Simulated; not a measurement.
# BiN (model cell, started as rocksalt type), mode at q = (0, -0.5, -0.5) of 144.4i cm⁻¹, pattern of space group no. 63: energy from the parent against largest atomic shift, fitted and tested on a withheld row

System: BiN (model cell, started as rocksalt type), mode at q = (0, -0.5, -0.5) of 144.4i cm⁻¹, pattern of space group no. 63, 2 Bi and 2 N in the cell. Cell as run: a = 3.593, b = 3.593, c = 5.082 Å, angles 90.0, 90.0, 90.0°, 4 atoms. From the study “BiN (model cell, started as rocksalt type): a soft mode frozen in”.

Method: DFT PBEsol, scalar-relativistic, plane waves, PAW. Settings shared by all rows: cutoff 420 eV, Gaussian occupations, smearing width 0.02 eV. Each path keeps the symmetry of its pattern, so a lower phase may lie along a pattern not tried. Spin-orbit coupling is left out, which can matter for the heavy elements here. The starting cell was built on a prototype and not taken from a measurement, so the phase need not exist.

Computed values, one withheld:

```tsv
largest atomic shift (Å)	energy from the parent (meV/atom)
0	0.0
0.04	-0.9
0.08	?
0.14	-7.2
0.22	-11.0
0.32	0.0
0.45	95.3
```

Q: Fit the rows given and predict the energy from the parent at largest atomic shift = 0.08 Å.

**Law.** Measured from the parent, where it is zero, the energy is expanded in even powers of the amplitude, as for a mode whose two signs are alike. In symbols, E = c2 u² + c4 u⁴ + c6 u⁶, with energy from the parent in meV/atom.

**Fit.** Least squares on 5 rows gives c2 = -429.362, c4 = 3948.68 and c6 = 2447.1.

```tsv
largest atomic shift (Å)	computed	fit	computed − fit
0.04	-0.9	-0.68	-0.22
0.14	-7.2	-6.88	-0.32
0.22	-11.0	-11.25	0.25
0.32	0.0	0.07	-0.07
0.45	95.3	95.29	0.01
```

The quadratic term is negative, so the parent is unstable along this mode; the fit's minimum lies at u = 0.228 Å, 11.3 meV/atom down.

**Prediction.** At largest atomic shift = 0.08 Å the law predicts -2.59 meV/atom. The computed value is -3.2 meV/atom, 0.61 below the prediction. The row lies between fitted rows, so this is an interpolation. The miss is 2.9 times the rms residual of the fit, 0.21.

So the prediction fails: the law follows the fitted rows but not this one.

Wall times in the study that this comes from, which may hold more runs than are used here (PBEsol, BiN, cutoff 420 eV), all on 4 threads of Arm Neoverse V1, shared host:

| run | atoms | k-mesh | q-mesh | runs | wall time |
| --- | --- | --- | --- | --- | --- |
| SCF | 2 | 6×6×6 | – | 1 | 0.9 s |
| cell relaxation | 2 | 8×8×8 | – | 1 | 1.9 s |
| cell relaxation | 2 | 10×10×10 | – | 2 | 2 to 5.9 s each |
| cell relaxation | 2 | 12×12×12 | – | 6 | 3.2 to 37 s each |
| DFPT phonons | 2 | 12×12×12 | – | 3 | 6.1 to 92 s each |
| DFPT phonons | 2 | 12×12×12 | 4×4×4 | 1 | 3.6 min |
| SCF | 2 | 12×12×12 | – | 22 | 0.68 to 3.1 s each |
| DFPT phonons and Raman tensors | 2 | 10×10×10 | – | 1 | 6.4 min |
| SCF | 4 | 10×10×6 | – | 14 | 1.9 to 3.4 s each |
| cell relaxation | 4 | 10×10×6 | – | 1 | 2 min |
| cell relaxation | 4 | 8×8×6 | – | 1 | 19 s |
| DFPT phonons | 4 | 8×8×6 | – | 1 | 34 s |

[Logs are printed without paths, hosts, clocks, repeated set-up lines and the standing remarks that a program may print on its own settings, such as how far it seeks lower states.]

[Hosts, paths, dates, database ids (printed as entryN), source tags and the programs' standing remarks are cut or masked in the printed files.]
